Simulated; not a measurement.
# Simulated STM of W(110)-(rectangular two-atom cell)-N, top site, part 3 of 3

Wanted: filled- and empty-state images of W(110)-(rectangular two-atom cell)-N, top site.

Plane-wave DFT, PBE-D3(BJ), built-in PAW (the session's first sound run).

So far. Step 2 (Relaxing the slab): The work function of the upper face is 7.20 eV.

## (3) Images and spectra (continued)

Level of this step: plane-wave DFT, PBE-D3(BJ), built-in PAW; Tersoff-Hamann images.

Band density in the ca plane at fractional y = 0.000, with atoms of W and N within 0.2 Å of it.

Values in units of 1e-1 Å⁻³, 7 rows by 16 columns, each cell a mean:
```
1.3 0.8 0.1 0.2 0.6 0.6 0.3 0.3 0.2 0.0 0.0 0.0 0.0 0.0 0.0 0.0
0.7 0.2 0.2 0.2 0.2 0.4 0.2 0.4 0.3 0.2 0.0 0.0 0.0 0.0 0.0 0.0
0.6 0.3 0.5 0.4 0.2 0.3 0.3 0.5 1.3 2.2 0.2 0.0 0.0 0.0 0.0 0.0
0.5 0.4 0.7 0.6 0.2 0.4 0.5 0.8 3.3 6.2 0.3 0.0 0.0 0.0 0.0 0.0
0.6 0.3 0.4 0.3 0.2 0.3 0.2 0.5 0.8 1.0 0.1 0.0 0.0 0.0 0.0 0.0
0.8 0.3 0.2 0.2 0.2 0.4 0.2 0.4 0.2 0.1 0.0 0.0 0.0 0.0 0.0 0.0
1.4 0.9 0.1 0.2 0.7 0.6 0.3 0.3 0.2 0.0 0.0 0.0 0.0 0.0 0.0 0.0
```
Columns run along c (16.0 Å, from fractional 0.31 to 0.93 of the cell), rows up along a (4.5 Å). Atoms in or near the plane, at fractional coordinates: W at (0.33, 0.00), W at (0.41, 0.50), W at (0.50, 0.00), W at (0.59, 0.50), N at (0.65, 0.50).

By hand: a state at energy E under a flat barrier decays with κ = 0.512 √(barrier in eV) Å⁻¹. For the window at +0.05 V the mean barrier is 7.20 − (+0.03) = 7.17 eV, so κ = 1.37 Å⁻¹ for states at the zone centre; the fit gives 1.51 Å⁻¹. It is larger, as for states with momentum along the surface, which decay faster.

Over the biases and setpoints the corrugation runs from 0.33 to 1.5 Å.

## (4) Varying the input

A run with a changed input: it repeats the earlier run that gave the images with kpoints.mp_grid.grid from [14, 20, 1] to [4, 5, 1]; its output block differs too.

The input, input.yaml:

```yaml
crystal:
  lattice:
    - [4.4689148571, 0.0, 0.0]
    - [0.0, 3.16, 0.0]
    - [0.0, 0.0, 26.079515379]
  atoms:
    - { symbol: W, position: [0.0, 0.0, 0.3259263018] }
    - { symbol: W, position: [0.5, 0.5, 0.3259263018] }
    - { symbol: W, position: [0.0, 0.5, 0.4116049425] }
    - { symbol: W, position: [0.5, 0.0, 0.4116049425] }
    - { symbol: W, position: [0.0, 0.0, 0.4993275079] }
    - { symbol: W, position: [0.5, 0.5, 0.4952236046] }
    - { symbol: W, position: [0.0, 0.5, 0.5826392964] }
    - { symbol: W, position: [0.5, 0.0, 0.5855108961] }
    - { symbol: "N", position: [0.5, 0.0, 0.6529587632] }
kpoints:
  mp_grid: { grid: [4, 5, 1] }
hamiltonian:
  xc: pbe
  dispersion: d3bj
scf:
  occupations: { method: fermi_dirac, width: 0.05 }
  convergence: { dr2_threshold: 1.0e-09 }
  n_extra_bands: 20
efield:
  axis: 3
  dipole_correction: true
  ramp_position: 0.97
  ramp_width: 0.06
output:
  band_densities: [{ e_range: [-0.4, 0] }, { e_range: [0, 0.4] }]
  write_potential: true
  write_density: true
  volumetric_format: npy
```

Started as:

```sh
$ dft run input.yaml --threads 2 --pin off --max-ram 3072MiB --backend cpu --events-out ev --progress --plain --runs-dir out
```

Numbers of over 12 decimals in the logs are rounded to 6 here.

The program printed:

```text
[...]
Crystal: 9 atoms, lattice volume = 368.289 Å³
Basis set: ecut = 420 eV, 7195 PW (Γ)
Bands: 79, of which v1, the nominal top of the filled ones, is band 59 counted from 1 (58 counted from 0)
Symmetry: 4 space group operations
[...]
k-points: 9 of 20
[...]
SCF iter   1: F=—  HF=-83460.153347 eV  |F-HF|=—  |Δ(HF+E_count)|=         —  Δρ=9.84e-3  dr2=2.49e0  ethr=1.77e-3  p=-0.148 e·Å  D=-7.26e-2 V/Å  ΔV_dip=1.89 eV  dr2_dipole=9.73e-1  V_vac-E_F(+/−)=6.97/5.08 eV  ⟨swp⟩=8.7  Hψ=3366  notcnv=0  defer=35
[...]
SCF iter  12: F=-83460.027275 eV  HF=-83460.027275 eV  |F-HF|=2.91e-11  |Δ(HF+E_count)|=   2.39e-9  Δρ=1.55e-7  dr2=1.54e-10  ethr=1.00e-12  p=-0.184 e·Å  D=-9.02e-2 V/Å  ΔV_dip=2.35 eV  dr2_dipole=5.66e-13  V_vac-E_F(+/−)=7.18/4.83 eV  ⟨swp⟩=13.7  Hψ=2573  notcnv=0
SCF 1 converged in 12 iterations: F = -83460.027275 eV  dr2 = 1.54e-10
[...]
SCF converged after 12 iterations
Free energy (F): -83460.027275 eV
[...]
Internal energy: -83459.972085 eV  (E = F + TS)
E sigma→0 (E₀):  -83459.999680 eV
Entropy (-TS):   -0.055189 eV (-6.132 meV/atom)
Fermi energy:    4.123744 eV
Dipole field:    D = -0.090232 V/Å  (p = -0.183649 e·Å, saw-weighted, corrected)
Work function:   Φ+ = 7.1795 eV   Φ− = 4.8263 eV
[...]
--- Band table (eV; the first three rows and the last of 9) ---
  k-point 0: bands = [... 55 lower, 3.5820, 3.8132, 4.1496, 4.8188, 5.0721, 5.3354, 5.3829, 5.5177, ... 16 higher]
  k-point 1: bands = [... 55 lower, 3.1186, 3.5622, 3.7987, 4.4555, 4.7129, 5.2949, 5.4536, 5.7933, ... 16 higher]
  k-point 2: bands = [... 55 lower, 2.8574, 3.0159, 3.4551, 3.4889, 3.6297, 4.5142, 4.9142, 5.1379, ... 16 higher]
  k-point 8: bands = [... 55 lower, 3.8287, 4.2388, 4.4603, 4.9953, 5.3024, 5.6619, 5.8337, 6.0645, ... 16 higher]
--- Band densities, each state counted as filled ---
  window                                       electrons  max residual (eV)  cut levels
  e_range: [-0.4, 0]                            2.000000             5.4e-6           0
  e_range: [0, 0.4]                             3.000000             2.8e-5           0
```

It took 34 s on 2 threads of Arm Neoverse N1, shared host; peak memory 0.75 GiB; 66 s of CPU time.

| quantity | this run | earlier run | difference |
| --- | --- | --- | --- |
| work function, upper face (eV) | 7.180 | 7.197 | -0.017 |
| work function, lower face (eV) | 4.826 | 4.928 | -0.10 |
| dipole along the normal (e·Å) | -0.1836 | -0.1771 | -0.0066 |
| decay constant at -0.4 V (Å⁻¹) | 1.654 | 1.628 | 0.026 |
| corrugation at -0.4 V, setpoint from 2.5 Å (Å) | 0.8533 | 1.048 | -0.19 |
| decay constant at +0.4 V (Å⁻¹) | 1.592 | 1.519 | 0.072 |
| corrugation at +0.4 V, setpoint from 2.5 Å (Å) | 1.057 | 0.7869 | 0.27 |

What moves beyond 0.01 in its unit (for the dipole 0.5 % and 5e-5 e·Å, for corrugations under 0.1 Å a tenth of their size): corrugation at +0.4 V, setpoint from 2.5 Å (+0.27 Å), corrugation at -0.4 V, setpoint from 2.5 Å (-0.195 Å), work function, lower face (-0.101 eV), dipole along the normal (-0.00657 e·Å) and decay constant at +0.4 V (+0.0724 Å⁻¹), among others.

The change shows in the results, which are not taken further.

## (5) Summary of results

| Property | Result |
| --- | --- |
| work function | 7.20 eV |
| filled states, sample bias -0.05 V, setpoint the mean density at 4 Å | corrugation 1.5 Å, highest over N |
| filled states, sample bias -0.4 V, setpoint the mean density at 2.5 Å | corrugation 1.0 Å, highest over N |
| filled states, sample bias -0.4 V, setpoint the mean density at 4 Å | corrugation 0.63 Å, highest over N |
| filled states, sample bias -1.2 V, setpoint the mean density at 2.5 Å | corrugation 1.3 Å, highest over N |
| filled states, sample bias -1.2 V, setpoint the mean density at 4 Å | corrugation 0.58 Å, highest over N |
| empty states, sample bias +0.05 V, setpoint the mean density at 2.5 Å | corrugation 0.77 Å, highest over N |
| empty states, sample bias +0.05 V, setpoint the mean density at 4 Å | corrugation 0.39 Å, highest over N |
| empty states, sample bias +0.4 V, setpoint the mean density at 2.5 Å | corrugation 0.79 Å, highest over N |
| empty states, sample bias +0.4 V, setpoint the mean density at 4 Å | corrugation 0.44 Å, highest over N |
| empty states, sample bias +1.2 V, setpoint the mean density at 2.5 Å | corrugation 0.61 Å, highest over N |
| empty states, sample bias +1.2 V, setpoint the mean density at 4 Å | corrugation 0.33 Å, highest over N |

In words: The bright spots lie over N in the filled states and over N in the empty states, with corrugations from 0.33 to 1.5 Å. Between 3 and 5 Å the density falls as exp(−2κz) with κ from 1.46 to 1.75 Å⁻¹, so the current drops by a factor of 18 to 33 per ångström. Windows of 0.1 eV or less hold few states of the mesh, so their images are sensitive to sampling. The Tersoff-Hamann model takes an s-wave tip and leaves out forces between tip and sample. Images nearer than 3 Å are at the edge of what it can describe. The in-plane cell was held at the value typed in, not relaxed. Spin-orbit coupling is left out, which matters for the bands of elements this heavy.

[Logs are printed without paths, hosts, clocks, repeated set-up lines and the standing remarks that a program may print on its own settings, such as how far it seeks lower states.]

[Hosts, paths, dates, database ids (printed as entryN), source tags and the programs' standing remarks are cut or masked in the printed files.]
